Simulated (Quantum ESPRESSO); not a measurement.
# CdTe: band edges, effective masses and transport, part 5 of 6

How do electrons and holes move in CdTe? Find the band edges, their curvature and the transport coefficients against doping.

Quantum ESPRESSO 7.5; DFT PBEsol, scalar-relativistic, plane waves, GBRV ultrasoft pseudopotentials.

So far, gap on the ground-state mesh (eV): step 2 (a first look on a coarse mesh) 0.648; step 3 (relaxing cell and atoms, occupations fixed, SCF threshold …) 0.630. The relaxed cell has a = 6.495 Å (conventional setting).

### 7. Effective masses

The curvature is taken from levels at small steps around each extremum, in 13 directions and at two step lengths.

The input, bands.in:

```
&control
  verbosity = 'high'
   calculation = 'bands'
   prefix = 'x'
   outdir = './tmp'
   pseudo_dir = './pseudo'
/
&system
  nbnd = 17
   ibrav = 0
   nat = 2
   ntyp = 2
   ecutwfc = 40.0
   ecutrho = 240.0
   occupations = 'fixed'
/
&electrons
  diago_full_acc = .true.
  diago_thr_init = 1.0d-9
   conv_thr = 1.0d-12
   mixing_beta = 0.7
   electron_maxstep = 100
/
ATOMIC_SPECIES
 Cd    112.4140  Cd.upf
 Te    127.6000  Te.upf
CELL_PARAMETERS angstrom
     0.000000000    3.247700424    3.247700424
     3.247700424    0.000000000    3.247700424
     3.247700424    3.247700424    0.000000000
ATOMIC_POSITIONS crystal
 Cd     0.000000000   0.000000000   0.000000000
 Te     0.250000000   0.250000000   0.250000000
K_POINTS crystal
 106
   0.000000000  0.000000000  0.000000000 1
   0.000000000  0.004135101  0.004135101 1
   0.004135101  0.000000000  0.004135101 1
   0.004135101  0.004135101  0.000000000 1
   0.002923958  0.002923958  0.005847915 1
  -0.002923958  0.002923958  0.000000000 1
   0.002923958  0.005847915  0.002923958 1
  -0.002923958  0.000000000  0.002923958 1
      [... 98 more points cut here ...]
```

On the command line:

```console
$ OMP_NUM_THREADS=1 mpirun -n 4 pw.x -nk 4 -in bands.in > bands.out
```

The program printed:

```text
[banner, memory and clock lines left out]
Program PWSCF v.7.5

     Atomic positions and unit cell read from directory:
     ./tmp/x.save/

     Message from routine setup:
     using ibrav=0 with symmetry is DISCOURAGED, use correct ibrav instead

     G-vector sticks info

     bravais-lattice index     =            0
     lattice parameter (alat)  =       8.6794  a.u.
     unit-cell volume          =     462.3326 (a.u.)^3
     number of atoms/cell      =            2
     number of atomic types    =            2
     number of electrons       =        18.00
     number of Kohn-Sham states=           17
     kinetic-energy cutoff     =      40.0000  Ry
     charge density cutoff     =     240.0000  Ry
     Exchange-correlation= SLA  PW   PSX  PSC
                           (   1   4  10   8   0   0   0)

     celldm(1)=   8.679402  celldm(2)=   0.000000  celldm(3)=   0.000000
     celldm(4)=   0.000000  celldm(5)=   0.000000  celldm(6)=   0.000000

     crystal axes: (cart. coord. in units of alat)
               a(1) = (   0.000000   0.707107   0.707107 )
               a(2) = (   0.707107   0.000000   0.707107 )
               a(3) = (   0.707107   0.707107   0.000000 )

     reciprocal axes: (cart. coord. in units 2 pi/alat)
               b(1) = ( -0.707107  0.707107  0.707107 )
               b(2) = (  0.707107 -0.707107  0.707107 )
               b(3) = (  0.707107  0.707107 -0.707107 )

     PseudoPot. # 1 for Cd read from file:
     ./pseudo/Cd.upf
     Pseudo is Ultrasoft + core correction, Zval = 12.0
     Using radial grid of  889 points,  6 beta functions with:
                l(1) =   0
                l(2) =   0
                l(3) =   1
                l(4) =   1
                l(5) =   2
                l(6) =   2
     Q(r) pseudized with  6 coefficients,  rinner =    1.000   1.000   1.000
                                                       1.000   1.000

     PseudoPot. # 2 for Te read from file:
     ./pseudo/Te.upf
     Pseudo is Ultrasoft + core correction, Zval =  6.0
     Using radial grid of  891 points,  5 beta functions with:
                l(1) =   0
                l(2) =   0
                l(3) =   1
                l(4) =   1
                l(5) =   2
     Q(r) pseudized with  6 coefficients,  rinner =    1.800   1.800   1.800
                                                       1.800   1.800

     atomic species   valence    mass     pseudopotential
     Cd               12.00   112.41400     Cd( 1.00)
     Te                6.00   127.60000     Te( 1.00)

     24 Sym. Ops. (no inversion) found

   Cartesian axes

     site n.     atom                  positions (alat units)
         1        Cd     tau(   1) = (   0.0000000   0.0000000   0.0000000  )
         2        Te     tau(   2) = (   0.3535534   0.3535534   0.3535534  )

   Crystallographic axes

     site n.     atom                  positions (cryst. coord.)
         1        Cd     tau(   1) = (  0.0000000  0.0000000  0.0000000  )
         2        Te     tau(   2) = (  0.2500000  0.2500000  0.2500000  )

     number of k points=   106
                       cart. coord. in units 2pi/alat
        k(    1) = (   0.0000000   0.0000000   0.0000000), wk =   0.0188679
        k(    2) = (   0.0058479  -0.0000000   0.0000000), wk =   0.0188679
        k(    3) = (  -0.0000000   0.0058479   0.0000000), wk =   0.0188679
        k(    4) = (   0.0000000  -0.0000000   0.0058479), wk =   0.0188679
        k(    5) = (   0.0041351   0.0041351   0.0000000), wk =   0.0188679
        k(    6) = (   0.0041351  -0.0041351  -0.0000000), wk =   0.0188679
        [...]

                       cryst. coord.
        k(    1) = (   0.0000000   0.0000000   0.0000000), wk =   0.0188679
        k(    2) = (  -0.0000000   0.0041351   0.0041351), wk =   0.0188679
        k(    3) = (   0.0041351  -0.0000000   0.0041351), wk =   0.0188679
        k(    4) = (   0.0041351   0.0041351  -0.0000000), wk =   0.0188679
        k(    5) = (   0.0029240   0.0029240   0.0058479), wk =   0.0188679
        k(    6) = (  -0.0029240   0.0029240  -0.0000000), wk =   0.0188679
        [...]

     Dense  grid:    29003 G-vectors     FFT dimensions: (  45,  45,  45)

     Smooth grid:    15665 G-vectors     FFT dimensions: (  36,  36,  36)

     Dynamical RAM for                 wfc:       0.51 MB

     Dynamical RAM for     wfc (w. buffer):       0.51 MB

     Dynamical RAM for           str. fact:       0.89 MB

     Dynamical RAM for           local pot:       0.00 MB

     Dynamical RAM for          nlocal pot:       0.93 MB

     Dynamical RAM for                qrad:       2.49 MB

     Dynamical RAM for          rho,v,vnew:       3.41 MB

     Dynamical RAM for           G-vectors:       1.78 MB

     Dynamical RAM for          h,s,v(r/c):       0.05 MB

     Dynamical RAM for          <psi|beta>:       0.01 MB

     Dynamical RAM for                 psi:       1.02 MB

     Dynamical RAM for                hpsi:       1.02 MB

     Dynamical RAM for                spsi:       1.02 MB

     Dynamical RAM for      wfcinit/wfcrot:       1.03 MB

     Dynamical RAM for           addusdens:      21.02 MB

     The potential is recalculated from file :
     ./tmp/x.save/charge-density

     negative rho (up, down):  2.240E-02 0.000E+00
     Starting wfcs are   13 randomized atomic wfcs +    4 random wfcs

     Band Structure Calculation
     Davidson diagonalization with overlap

     Computing kpt #:     1  of    27 on this pool

     Computing kpt #:     2  of    27 on this pool

     Computing kpt #:     3  of    27 on this pool

     Computing kpt #:     4  of    27 on this pool

     Computing kpt #:     5  of    27 on this pool

     Computing kpt #:     6  of    27 on this pool

     Computing kpt #:     7  of    27 on this pool

     Computing kpt #:     8  of    27 on this pool

     Computing kpt #:     9  of    27 on this pool

     Computing kpt #:    10  of    27 on this pool

     Computing kpt #:    11  of    27 on this pool

     Computing kpt #:    12  of    27 on this pool

     Computing kpt #:    13  of    27 on this pool

     Computing kpt #:    14  of    27 on this pool

     Computing kpt #:    15  of    27 on this pool

     Computing kpt #:    16  of    27 on this pool

[...]
Computing kpt #:    20  of    27 on this pool

     Computing kpt #:    21  of    27 on this pool

     Computing kpt #:    22  of    27 on this pool

     Computing kpt #:    23  of    27 on this pool

     Computing kpt #:    24  of    27 on this pool

     Computing kpt #:    25  of    27 on this pool

     Computing kpt #:    26  of    27 on this pool

     Computing kpt #:    27  of    27 on this pool

     ethr =  1.00E-09,  avg # of iterations = 73.4

     End of band structure calculation

          k = 0.0000 0.0000 0.0000 (  1989 PWs)   bands (ev):

    -6.2496  -3.2606  -3.2606  -3.2606  -3.0005  -3.0005   4.9479   4.9479
     4.9479   5.5777   9.4500   9.4500   9.4500  12.4325  14.3387  14.3387
    15.1686

          k = 0.0058-0.0000 0.0000 (  1989 PWs)   bands (ev):

    -6.2495  -3.2605  -3.2605  -3.2605  -3.0005  -3.0005   4.9434   4.9475
     4.9475   5.5823   9.4490   9.4507   9.4507  12.4340  14.3326  14.3388
    15.1691

          k =-0.0000 0.0058 0.0000 (  1989 PWs)   bands (ev):

    -6.2495  -3.2605  -3.2605  -3.2605  -3.0005  -3.0005   4.9434   4.9475
     4.9475   5.5823   9.4490   9.4507   9.4507  12.4340  14.3326  14.3388
    15.1691

          k = 0.0000-0.0000 0.0058 (  1989 PWs)   bands (ev):

    -6.2495  -3.2605  -3.2605  -3.2605  -3.0005  -3.0005   4.9434   4.9475
     4.9475   5.5823   9.4490   9.4507   9.4507  12.4340  14.3326  14.3388
    15.1691

     [... levels at further points cut ...]
          k = 0.0127-0.0127-0.0127 (  1983 PWs)   bands (ev):

    -6.2484  -3.2603  -3.2603  -3.2596  -3.0005  -3.0005   4.8828   4.9448
     4.9448   5.6365   9.4461   9.4551   9.4551  12.4528  14.2993  14.2993
    15.1492

     XML data file, pseudopotentials, collected wavefunctions
```

Wall time 19 s (4 MPI ranks of Arm Neoverse V1, shared host); peak memory 0.09 GiB; 76 s of CPU time.

Numbers from this step:

```yaml
gap: 0.6297 eV
least_direct_gap_at_the_extrema: 0.6297 eV
```

Principal masses from central differences at 0.008 and 0.03 1/Å; none where several bands meet, where no mass tensor could be fitted or where the gap at the point is too small for a parabola; 0.04 and 0.08 1/Å away from Γ, extrapolated to zero step, since the plane-wave count jumps with k. Band extrema:

```
      band  point  k1  k2  k3  valleys in the zone  degeneracy  E - E_VBM (eV)  direct gap there (eV)  m1 (m_e)  m2 (m_e)  m3 (m_e)  DOS mass of one valley (m_e)  conductivity mass (m_e)  non-parabolicity (1/eV)
conduction      Γ   0   0   0                    1           1          0.6297                 0.6297    0.0531    0.0531    0.0531                        0.0531                   0.0531                      1.6
   valence      Γ   0   0   0                    1           3               0                 0.6297         -         -         -                             -                        -                        -
```

Cartesian directions of the cell. Directional masses, by row:

```
      band  point  branch from the edge  offset from the edge (eV)  m along 100 (m_e)  m along 010 (m_e)  m along 001 (m_e)  m along 110 (m_e)  m along 101 (m_e)  m along 011 (m_e)  m along 111 (m_e)
conduction      Γ                     1                          0             0.0531             0.0531             0.0531             0.0531             0.0531             0.0531             0.0531
   valence      Γ                     1                          0              0.504              0.504              0.504               2.57               2.57               2.57               1.09
   valence      Γ                     2                          0              0.504              0.504              0.504              0.504              0.504              0.504               1.09
   valence      Γ                     3                          0             0.0539             0.0539             0.0539             0.0496             0.0496             0.0496             0.0484
```

Band alignment, in eV, zero at the valence-band maximum:

```
              energy (eV)
conduction Γ         0.63
   valence Γ         0.00
   valence Γ         0.00
   valence Γ         0.00
```

The refined gap is 0.630 eV, within a few meV of the value on the ground-state mesh. The valence top is threefold here, which spin–orbit coupling would split.

[end of part 5 of 6]

[Launcher and loader lines and one remark on files are left out of these logs.]

[Logs are printed without paths, hosts, clocks, repeated set-up lines and the standing remarks that a program may print on its own settings, such as how far it seeks lower states.]

[Hosts, paths, dates, database ids (printed as entryN), source tags and the programs' standing remarks are cut or masked in the printed files.]
